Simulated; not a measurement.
## Simulated STM of honeycomb BAs on Ag(111)

What would an STM show on honeycomb BAs on Ag(111) at several biases?

Method: plane-wave DFT, PBE-D3(BJ), built-in PAW, in the first sound run; inputs show where later runs differ.

**1. Set-up**

The cell holds 22 atoms: 16 Ag, 3 As and 3 B. Its edges and angles: a = 5.872 Å, b = 5.872 Å, c = 27.084 Å, α = 90.0°, β = 90.0°, γ = 120.0°. Vacuum lies along c.

**2. Relaxation**

The structure is relaxed first, because levels and dipoles at a surface follow the positions of the outer atoms.

The input, input.yaml:

```yaml
crystal:
  lattice:
    - [5.8716522377, 0.0, 0.0]
    - [-2.9358261188, 5.085, 0.0]
    - [0.0, 0.0, 27.084087803]
  atoms:
    - { symbol: Ag, position: [0.0, 0.0, 0.3138374112] }
    - { symbol: Ag, position: [0.0, 0.5, 0.3138374112] }
    - { symbol: Ag, position: [0.5, 0.0, 0.3138374112] }
    - { symbol: Ag, position: [0.5, 0.5, 0.3138374112] }
    - { symbol: Ag, position: [0.33333333, 0.16666667, 0.4010237554] }
    - { symbol: Ag, position: [0.33333333, 0.66666667, 0.4010237554] }
    - { symbol: Ag, position: [0.83333333, 0.16666667, 0.4010237554] }
    - { symbol: Ag, position: [0.83333333, 0.66666667, 0.4010237554] }
    - { symbol: Ag, position: [0.16666667, 0.33333333, 0.4882100995] }
    - { symbol: Ag, position: [0.16666667, 0.83333333, 0.4882100995] }
    - { symbol: Ag, position: [0.66666667, 0.33333333, 0.4882100995] }
    - { symbol: Ag, position: [0.66666667, 0.83333333, 0.4882100995] }
    - { symbol: Ag, position: [0.0, 0.0, 0.5753964437] }
    - { symbol: Ag, position: [0.0, 0.5, 0.5753964437] }
    - { symbol: Ag, position: [0.5, 0.0, 0.5753964437] }
    - { symbol: Ag, position: [0.5, 0.5, 0.5753964437] }
    - { symbol: As, position: [0.5, 0.5, 0.6861625888] }
    - { symbol: As, position: [0.83333333, 0.16666667, 0.6861625888] }
    - { symbol: As, position: [0.16666667, 0.83333334, 0.6861625888] }
    - { symbol: B, position: [0.5, 0.83333334, 0.6861625888] }
    - { symbol: B, position: [0.83333333, 0.5, 0.6861625888] }
    - { symbol: B, position: [0.16666667, 0.16666667, 0.6861625888] }
kpoints:
  mp_grid: { grid: [6, 6, 1] }
hamiltonian:
  xc: pbe
  dispersion: d3bj
scf:
  occupations: { method: fermi_dirac, width: 0.1 }
  convergence: { dr2_threshold: 1.0e-08 }
efield:
  axis: 3
  dipole_correction: true
  ramp_position: 0.97
  ramp_width: 0.06
relax:
  f_tol: 0.015
  max_steps: 90
  constraints: [{ sites: [0, 1, 2, 3, 4, 5, 6, 7] }]
output:
  write_potential: true
  write_density: true
  volumetric_format: npy
```

Launch:

```sh
> dft run input.yaml --threads 4 --pin off --max-ram 12288MiB --backend cpu --events-out ev --progress --plain --runs-dir out
```

Numbers of over 12 decimals in the logs are rounded to 6 here.

What it wrote:

```text
Engine: dft, x86_64-unknown-linux-gnu
Pseudopotentials: kind: paw
Pseudopotential: Ag, paw, valence charge 19, recommended cutoff 420 eV (normal), Ag.paw
Pseudopotential: As, paw, valence charge 15, recommended cutoff 420 eV (normal), As.paw
Pseudopotential: B, paw, valence charge 3, recommended cutoff 420 eV (normal), B.paw
Functional definition: PBE
  parameter kappa = 0.804
  parameter beta = 0.066725
  exchange = pbe_x(kappa = kappa, mu = beta*pi^2/3)
  correlation = pbe_c(beta = beta)
Crystal: 22 atoms, lattice volume = 808.659 Å³
Basis set: ecut = 420 eV, 15727 PW (Γ), exchange–correlation on 80×80×384 points (8 copies of the dense FFT grid, shifted against one another)
Bands: 215, of which v1, the nominal top of the filled ones, is band 179 counted from 1 (178 counted from 0)
Symmetry: 3 space group operations
Space group: P3 (ITA 143), of the structure as read, at distance tolerance 9.3e-5 Å
k-points: 8 of 36 (time reversal used)
Non-local potential: Ag, projectors of the file, l = 0: 3, l = 1: 2, l = 2: 2, l = 3: 1
Non-local potential: As, projectors of the file, l = 0: 2, l = 1: 2, l = 2: 3, l = 3: 1
Non-local potential: B, projectors of the file, l = 0: 2, l = 1: 2, l = 2: 1
PAW form: soft (Blöchl's): semilocal exchange-correlation on the pseudo side does not see the compensation charge
PAW one-centre angular grid: Ag, 590 points (default); XC on 64 Gauss nodes
PAW one-centre angular grid: As, 590 points (default); XC on 64 Gauss nodes
PAW one-centre angular grid: B, 110 points (default); XC on 64 Gauss nodes
Initial density: superposition of atomic densities (neutral atoms: chi_scale 0, normalization atom), corrected by the library's trained network
Initial wavefunctions: pseudopotential atomic-orbital guess
Functional: x = pbe(κ = 0.804, μ = 0.219515), c = pbe(β = 0.066725)
SCF iter   1: F=—  HF=-136489.329331 eV  |F-HF|=—  |Δ(HF+E_count)|=         —  Δρ=2.03e-3  dr2=1.06e-1  ethr=1.77e-3  p=0.098 e·Å  D=2.20e-2 V/Å  ΔV_dip=-0.60 eV  dr2_dipole=4.37e-2  V_vac-E_F(+/−)=3.79/4.38 eV  ⟨swp⟩=6.0  Hψ=6595  notcnv=0  defer=75
efield: sawtooth ramp at fractional position 0.9700 (set: `efield.ramp_position`, or a place that a band, a saddle search or an elastic batch's reference lends), width 0.0600; the density the first Hamiltonian is built on has a dipole p = 0.098 e·Å; the dipole correction subtracts the counter field D = 2.20e-2 V/Å, which shifts the + side's vacuum level by -0.60 eV against the − side's; the planar-averaged density in the ramp window peaks in size at 4.0e-5 e/Å³
preconditioner: auto → LDOS  [metal: Δε(μ)=0.074 eV  Ē_g=8.724 eV  σ=0.100 eV  W_gap=0.18  n_scr=176 (ndim 8)  ℏωp=18.5 eV  f_vac=0.506  D(μ)=5.10/eV (n_scr^D=8)  β→1.0]
SCF iter   2: F=—  HF=-136489.341945 eV  |F-HF|=—  |Δ(HF+E_count)|=   1.26e-2  Δρ=1.26e-3  dr2=3.03e-2  ethr=2.96e-5  p=0.056 e·Å  D=1.25e-2 V/Å  ΔV_dip=-0.34 eV  dr2_dipole=7.51e-4  V_vac-E_F(+/−)=4.11/4.45 eV  ⟨swp⟩=2.2  Hψ=3331  notcnv=0  defer=143
SCF iter   3: F=—  HF=-136489.338110 eV  |F-HF|=—  |Δ(HF+E_count)|=   3.83e-3  Δρ=6.23e-4  dr2=4.94e-3  ethr=8.48e-6  p=0.068 e·Å  D=1.53e-2 V/Å  ΔV_dip=-0.42 eV  dr2_dipole=4.35e-4  V_vac-E_F(+/−)=4.04/4.45 eV  ⟨swp⟩=2.0  Hψ=2581  notcnv=0  defer=143
SCF iter   4: F=—  HF=-136489.336982 eV  |F-HF|=—  |Δ(HF+E_count)|=   1.13e-3  Δρ=1.50e-4  dr2=4.22e-4  ethr=1.38e-6  p=0.065 e·Å  D=1.47e-2 V/Å  ΔV_dip=-0.40 eV  dr2_dipole=5.47e-5  V_vac-E_F(+/−)=4.06/4.46 eV  ⟨swp⟩=2.0  Hψ=2489  notcnv=0  defer=143
SCF iter   5: F=—  HF=-136489.336899 eV  |F-HF|=—  |Δ(HF+E_count)|=   8.28e-5  Δρ=3.60e-5  dr2=1.48e-5  ethr=1.18e-7  p=0.064 e·Å  D=1.43e-2 V/Å  ΔV_dip=-0.39 eV  dr2_dipole=3.66e-6  V_vac-E_F(+/−)=4.07/4.46 eV  ⟨swp⟩=2.6  Hψ=2469  notcnv=0  defer=143
SCF iter   6: F=—  HF=-136489.337603 eV  |F-HF|=—  |Δ(HF+E_count)|=   7.04e-4  Δρ=9.76e-6  dr2=1.07e-6  ethr=4.14e-9  p=0.064 e·Å  D=1.43e-2 V/Å  ΔV_dip=-0.39 eV  dr2_dipole=1.76e-7  V_vac-E_F(+/−)=4.07/4.46 eV  ⟨swp⟩=2.0  Hψ=2623  notcnv=0  defer=135
SCF iter   7: F=—  HF=-136489.337605 eV  |F-HF|=—  |Δ(HF+E_count)|=   1.50e-6  Δρ=4.88e-6  dr2=2.50e-7  ethr=2.98e-10  p=0.064 e·Å  D=1.42e-2 V/Å  ΔV_dip=-0.39 eV  dr2_dipole=1.10e-8  V_vac-E_F(+/−)=4.07/4.46 eV  ⟨swp⟩=2.4  Hψ=2396  notcnv=0  defer=135
SCF iter   8: F=—  HF=-136489.337605 eV  |F-HF|=—  |Δ(HF+E_count)|=   2.81e-7  Δρ=1.32e-6  dr2=1.61e-8  ethr=6.99e-11  p=0.064 e·Å  D=1.42e-2 V/Å  ΔV_dip=-0.39 eV  dr2_dipole=8.53e-10  V_vac-E_F(+/−)=4.07/4.46 eV  ⟨swp⟩=2.0  Hψ=2382  notcnv=0  defer=135
SCF iter   9: F=-136489.337605 eV  HF=-136489.337605 eV  |F-HF|=2.19e-8  |Δ(HF+E_count)|=   4.51e-8  Δρ=4.14e-7  dr2=1.57e-9  ethr=2.79e-12  p=0.064 e·Å  D=1.42e-2 V/Å  ΔV_dip=-0.39 eV  dr2_dipole=7.16e-11  V_vac-E_F(+/−)=4.07/4.46 eV  ⟨swp⟩=8.0  Hψ=10012  notcnv=0
SCF 1 converged in 9 iterations: F = -136489.337605 eV  dr2 = 1.57e-9
  greatest PAW one-centre occupation: 1.000 electrons in one spin orbital (limit 2), on the Ag atom at site 11 (counted from 0), in its partial waves of l = 0
relax step   1: F+E_penalty+E_count = -136489.33760492 eV  Δ(F+E_penalty+E_count) = +0.000e0 eV  max|allowed force component| = 2.420e-1 eV/Å  Δτ_max = 0.0000 Å  (9 SCF iters, accepted)
Initial density: handed on by an earlier stage of this run
Initial wavefunctions: those handed on with the density
iter 1 solved again at ethr=1.42e-4 eV; its pass at ethr=3.10e-3 eV (dr2=5.10e-1 eV) is discarded
SCF iter   1: F=—  HF=-136489.592176 eV  |F-HF|=—  |Δ(HF+E_count)|=         —  Δρ=6.77e-3  dr2=5.14e-1  ethr=1.42e-4  p=0.064 e·Å  D=1.42e-2 V/Å  ΔV_dip=-0.39 eV  dr2_dipole=9.32e-2  V_vac-E_F(+/−)=4.06/4.44 eV  ⟨swp⟩=1.9  Hψ=6303  notcnv=0  defer=86
efield: sawtooth ramp at fractional position 0.9700 (set: `efield.ramp_position`, or a place that a band, a saddle search or an elastic batch's reference lends), width 0.0600; the density the first Hamiltonian is built on has a dipole p = 0.064 e·Å; the dipole correction subtracts the counter field D = 1.42e-2 V/Å, which shifts the + side's vacuum level by -0.39 eV against the − side's; the planar-averaged density in the ramp window peaks in size at 5.1e-7 e/Å³
preconditioner: auto → LDOS  [metal: Δε(μ)=0.029 eV  Ē_g=8.815 eV  σ=0.100 eV  W_gap=0.07  n_scr=176 (ndim 8)  ℏωp=18.5 eV  f_vac=0.513  D(μ)=4.96/eV (n_scr^D=8)  β→1.0]
SCF iter   2: F=—  HF=-136489.587389 eV  |F-HF|=—  |Δ(HF+E_count)|=   4.79e-3  Δρ=3.99e-3  dr2=3.68e-1  ethr=1.42e-4  p=0.122 e·Å  D=2.74e-2 V/Å  ΔV_dip=-0.74 eV  dr2_dipole=1.20e-2  V_vac-E_F(+/−)=3.72/4.47 eV  ⟨swp⟩=3.2  Hψ=3371  notcnv=0  defer=95
[...]
SCF iter   1: F=—  HF=-136490.036499 eV  |F-HF|=—  |Δ(HF+E_count)|=         —  Δρ=3.40e-4  dr2=1.36e-3  ethr=2.43e-6  p=0.042 e·Å  D=9.50e-3 V/Å  ΔV_dip=-0.26 eV  dr2_dipole=2.17e-4  V_vac-E_F(+/−)=4.16/4.42 eV  ⟨swp⟩=2.9  Hψ=3367  notcnv=0  defer=152
efield: sawtooth ramp at fractional position 0.9700 (set: `efield.ramp_position`, or a place that a band, a saddle search or an elastic batch's reference lends), width 0.0600; the density the first Hamiltonian is built on has a dipole p = 0.042 e·Å; the dipole correction subtracts the counter field D = 9.50e-3 V/Å, which shifts the + side's vacuum level by -0.26 eV against the − side's; the planar-averaged density in the ramp window peaks in size at 7.7e-7 e/Å³
preconditioner: auto → LDOS  [metal: Δε(μ)=0.113 eV  Ē_g=8.961 eV  σ=0.100 eV  W_gap=0.26  n_scr=176 (ndim 8)  ℏωp=18.5 eV  f_vac=0.528  D(μ)=7.84/eV (n_scr^D=40)  β→1.0]
SCF iter   2: F=—  HF=-136490.036412 eV  |F-HF|=—  |Δ(HF+E_count)|=   8.68e-5  Δρ=2.03e-4  dr2=6.79e-4  ethr=3.79e-7  p=0.042 e·Å  D=9.30e-3 V/Å  ΔV_dip=-0.25 eV  dr2_dipole=7.83e-6  V_vac-E_F(+/−)=4.17/4.42 eV  ⟨swp⟩=2.0  Hψ=3222  notcnv=0  defer=152
SCF iter   3: F=—  HF=-136490.036299 eV  |F-HF|=—  |Δ(HF+E_count)|=   1.13e-4  Δρ=6.64e-5  dr2=5.18e-5  ethr=1.90e-7  p=0.042 e·Å  D=9.45e-3 V/Å  ΔV_dip=-0.26 eV  dr2_dipole=6.44e-6  V_vac-E_F(+/−)=4.16/4.42 eV  ⟨swp⟩=2.0  Hψ=2878  notcnv=0  defer=152
SCF iter   4: F=—  HF=-136490.036279 eV  |F-HF|=—  |Δ(HF+E_count)|=   2.06e-5  Δρ=1.70e-5  dr2=5.26e-6  ethr=1.45e-8  p=0.042 e·Å  D=9.45e-3 V/Å  ΔV_dip=-0.26 eV  dr2_dipole=1.80e-6  V_vac-E_F(+/−)=4.16/4.42 eV  ⟨swp⟩=2.9  Hψ=2963  notcnv=0  defer=152
SCF iter   5: F=—  HF=-136490.036975 eV  |F-HF|=—  |Δ(HF+E_count)|=   6.96e-4  Δρ=3.98e-6  dr2=5.25e-7  ethr=1.47e-9  p=0.042 e·Å  D=9.45e-3 V/Å  ΔV_dip=-0.26 eV  dr2_dipole=2.13e-7  V_vac-E_F(+/−)=4.16/4.42 eV  ⟨swp⟩=2.0  Hψ=2394  notcnv=0  defer=152
SCF iter   6: F=—  HF=-136490.036975 eV  |F-HF|=—  |Δ(HF+E_count)|=   4.75e-8  Δρ=1.74e-6  dr2=2.40e-8  ethr=1.47e-10  p=0.042 e·Å  D=9.45e-3 V/Å  ΔV_dip=-0.26 eV  dr2_dipole=5.18e-9  V_vac-E_F(+/−)=4.16/4.42 eV  ⟨swp⟩=2.0  Hψ=2324  notcnv=0  defer=152
SCF iter   7: F=-136490.036975 eV  HF=-136490.036975 eV  |F-HF|=1.13e-8  |Δ(HF+E_count)|=   3.37e-8  Δρ=5.93e-7  dr2=3.26e-9  ethr=2.79e-12  p=0.042 e·Å  D=9.45e-3 V/Å  ΔV_dip=-0.26 eV  dr2_dipole=2.61e-10  V_vac-E_F(+/−)=4.16/4.42 eV  ⟨swp⟩=8.0  Hψ=9893  notcnv=0
SCF 10 converged in 7 iterations: F = -136490.036975 eV  dr2 = 3.26e-9
relax step  10: F+E_penalty+E_count = -136490.03697538 eV  Δ(F+E_penalty+E_count) = -3.142e-4 eV  max|allowed force component| = 8.052e-3 eV/Å  Δτ_max = 0.0121 Å  (7 SCF iters, accepted)
NSCF: frozen V_eff on 8 k-points
the band table was solved once a step of the walk had ended and its energy, with any forces and stress, was formed, with the checks that follow a solve (7629 applications of the Hamiltonian). They found nothing against the state; the energy, forces and stress were not computed again (output.eigenvalues in the input reference)
SCF converged after 7 iterations
Free energy (F): -136490.036975 eV
Harris-Foulkes:  -136490.036975 eV  (|F-HF|=1.13e-8)
Internal energy: -136489.792245 eV  (E = F + TS)
E sigma→0 (E₀):  -136489.914610 eV
Entropy (-TS):   -0.244730 eV (-11.124 meV/atom)
Fermi energy:    4.623417 eV
Dipole field:    D = 0.009443 V/Å  (p = 0.042202 e·Å, saw-weighted, corrected)
Work function:   Φ+ = 4.1633 eV   Φ− = 4.4190 eV
Levels:          The Fermi level and band energies are counted from a zero that moves with the ramp; work functions are not
--- Per-component energies (eV) ---
  E_band       = -8587.457993
  E_kinetic    = 8884.563140
  E_local      = -642646.309927  (includes V_loc(G=0)·N_el)
  E_nonlocal   = -691.894062
  E_hartree    = 317935.144586
  E_xc         = -3286.497558
  E_vxc        = -4103.236334  (∫ρ·V_xc dr)
  E_paw        = -68177.721533  (= ΣΔE_a)
  E_vpaw       = -5903.030287  (= ΣTr[D̂ρ^β])
  E_aug_tail   = 0.005179  (compensation charges beyond the density's cutoff)
  E_efield     = 0.000199  (sawtooth field / dipole correction)
  E_vefield    = 2.126495  (∫n·V_field dr)
  E_ewald      = 251502.163308
  E_disp       = -9.245578  (pairwise vdW)
  E_smearing   = -0.244730  (= −TS)
  E_closure    = -0.000000  (closes the sum)
  Σ components = -136490.036975   (vs F -136490.036975, Δ=0.00e0)
--- Forces (eV/Å), atoms counted from 1 ---
  atom   1  Ag     0.00213696    -0.00217436     0.09197243
  atom   2  Ag     0.00081457     0.00293785     0.09197243
  atom   3  Ag    -0.00295154    -0.00076348     0.09197243
  atom   4  Ag     0.00000000    -0.00000000     0.08425758
  atom   5  Ag    -0.01012310     0.04033640    -0.11107690
  atom   6  Ag     0.03999389    -0.01140134    -0.11107690
  atom   7  Ag    -0.00000000    -0.00000000    -0.03276227
  atom   8  Ag    -0.02987080    -0.02893506    -0.11107690
  atom   9  Ag     0.00061682    -0.00034300     0.00086840
  atom  10  Ag     0.00000000     0.00000000     0.00099418
  atom  11  Ag    -0.00001137     0.00070568     0.00086840
  atom  12  Ag    -0.00060545    -0.00036268     0.00086840
  atom  13  Ag    -0.00009310    -0.00005000     0.00458457
  atom  14  Ag     0.00008985    -0.00005562     0.00458457
  atom  15  Ag     0.00000325     0.00010562     0.00458457
  atom  16  Ag     0.00000000     0.00000000     0.00593424
  atom  17  As     0.00000000     0.00000000    -0.00805175
  atom  18  As    -0.00000000     0.00000000    -0.00116893
  atom  19  As    -0.00000000     0.00000000    -0.00207729
  atom  20  B      0.00106089    -0.00140481    -0.00204585
  atom  21  B     -0.00174705    -0.00021636    -0.00204585
  atom  22  B      0.00068615     0.00162117    -0.00204585
  max |Σ_I F_I| component: 3.37e-5 eV/Å
--- Band table (eV; the first three rows and the last of 8) ---
  k-point 0: bands = [... 175 lower, 3.7980, 4.3725, 4.8364, 4.8633, 4.8633, 5.5883, 5.5883, 5.5971, ... 32 higher]
  k-point 1: bands = [... 175 lower, 3.8338, 4.0153, 4.5226, 4.6353, 4.6600, 4.7794, 5.4586, 5.5482, ... 32 higher]
  k-point 2: bands = [... 175 lower, 3.1428, 3.8386, 4.2498, 4.4377, 4.7130, 5.1765, 5.3431, 5.5174, ... 32 higher]
  k-point 7: bands = [... 175 lower, 2.7637, 2.7659, 4.1496, 4.4587, 4.4640, 5.5111, 6.0072, 6.0244, ... 32 higher]
--- Relaxed structure (10 steps of the walk, 9 accepted, 0 SCFs on fresh bases) ---
  F+E_penalty+E_count = -136490.03697538 eV   max|allowed force component| = 8.052e-3 eV/Å
  atoms:
    - { symbol: Ag, position: [0.0, -4.0371746312406574e-17, 0.313837] }
    - { symbol: Ag, position: [0.0, 0.500000, 0.313837] }
    - { symbol: Ag, position: [0.5, -4.0371746312406574e-17, 0.313837] }
    - { symbol: Ag, position: [0.5, 0.500000, 0.313837] }
    - { symbol: Ag, position: [0.333333, 0.166667, 0.401024] }
    - { symbol: Ag, position: [0.333333, 0.666667, 0.401024] }
    - { symbol: Ag, position: [0.833333, 0.166667, 0.401024] }
    - { symbol: Ag, position: [0.833333, 0.666667, 0.401024] }
    - { symbol: Ag, position: [0.168426, 0.338297, 0.486518] }
    - { symbol: Ag, position: [0.166667, 0.833333, 0.485361] }
    - { symbol: Ag, position: [0.661703, 0.330130, 0.486518] }
    - { symbol: Ag, position: [0.669870, 0.831574, 0.486518] }
    - { symbol: Ag, position: [0.012313, 0.011876, 0.570810] }
    - { symbol: Ag, position: [-0.011876, 0.500437, 0.570810] }
    - { symbol: Ag, position: [0.499563, -0.012313, 0.570810] }
    - { symbol: Ag, position: [0.5, 0.500000, 0.574619] }
    - { symbol: As, position: [0.5, 0.500000, 0.677901] }
    - { symbol: As, position: [0.833333, 0.166667, 0.664326] }
    - { symbol: As, position: [0.166667, 0.833333, 0.663928] }
    - { symbol: B, position: [0.500316, 0.824218, 0.650908] }
    - { symbol: B, position: [0.823902, 0.499684, 0.650908] }
    - { symbol: B, position: [0.175782, 0.176098, 0.650908] }
```

Run time: 4.1 min. Hardware: 4 threads of Intel Xeon Platinum 8488C (Sapphire Rapids), shared host; peak memory 3.7 GiB; 15 min of CPU time.

The steps of the relaxation:

| step | energy less that of the first step (eV) | largest force component (eV/Å) |
| --- | --- | --- |
| 1 | 0.0000 | 0.2420 |
| 2 | -0.1623 | 0.1801 |
| 3 | -0.2875 | 0.2385 |
| 4 | -0.4487 | 0.3266 |
| 5 | -0.5823 | 0.2771 |
| 6 | -0.6845 | 0.2076 |
| 7 | -0.6360 | 0.8158 |
| 8 | -0.6989 | 0.0362 |
| 9 | -0.6991 | 0.0218 |
| 10 | -0.6994 | 0.0081 |

Relaxation step 7 was tried and not accepted.

Forces are held to the 3 operations that the run works with; a distortion that breaks them can't arise in this run.

The atoms that moved most (Å):

| atom | dx | dy | dz | length |
| --- | --- | --- | --- | --- |
| B20 | 0.029 | -0.046 | -0.955 | 0.956 |
| B21 | -0.054 | -0.002 | -0.955 | 0.956 |
| B22 | 0.026 | 0.048 | -0.955 | 0.956 |
| As19 | 0.000 | 0.000 | -0.602 | 0.602 |
| As18 | 0.000 | 0.000 | -0.591 | 0.591 |
| As17 | 0.000 | 0.000 | -0.224 | 0.224 |
| Ag15 | 0.034 | -0.063 | -0.124 | 0.143 |
| Ag13 | 0.037 | 0.060 | -0.124 | 0.143 |

Numbers from this step:

```yaml
energy_at_zero_smearing: -136489.9146 eV
work_function_upper_face: 4.163 eV
work_function_lower_face: 4.419 eV
dipole_along_the_normal: 0.04220 e·Å
step_between_the_vacuum_levels: -0.2558 eV
```

The relaxation took 10 steps and lowered the energy by 0.70 eV; the largest force on the free atoms ends at 0.0081 eV/Å.

The work function of the upper face is 4.16 eV.

[end of part 1 of 3]

[Logs are printed without paths, hosts, clocks, repeated set-up lines and the standing remarks that a program may print on its own settings, such as how far it seeks lower states.]

[Hosts, paths, dates, database ids (printed as entryN), source tags and the programs' standing remarks are cut or masked in the printed files.]
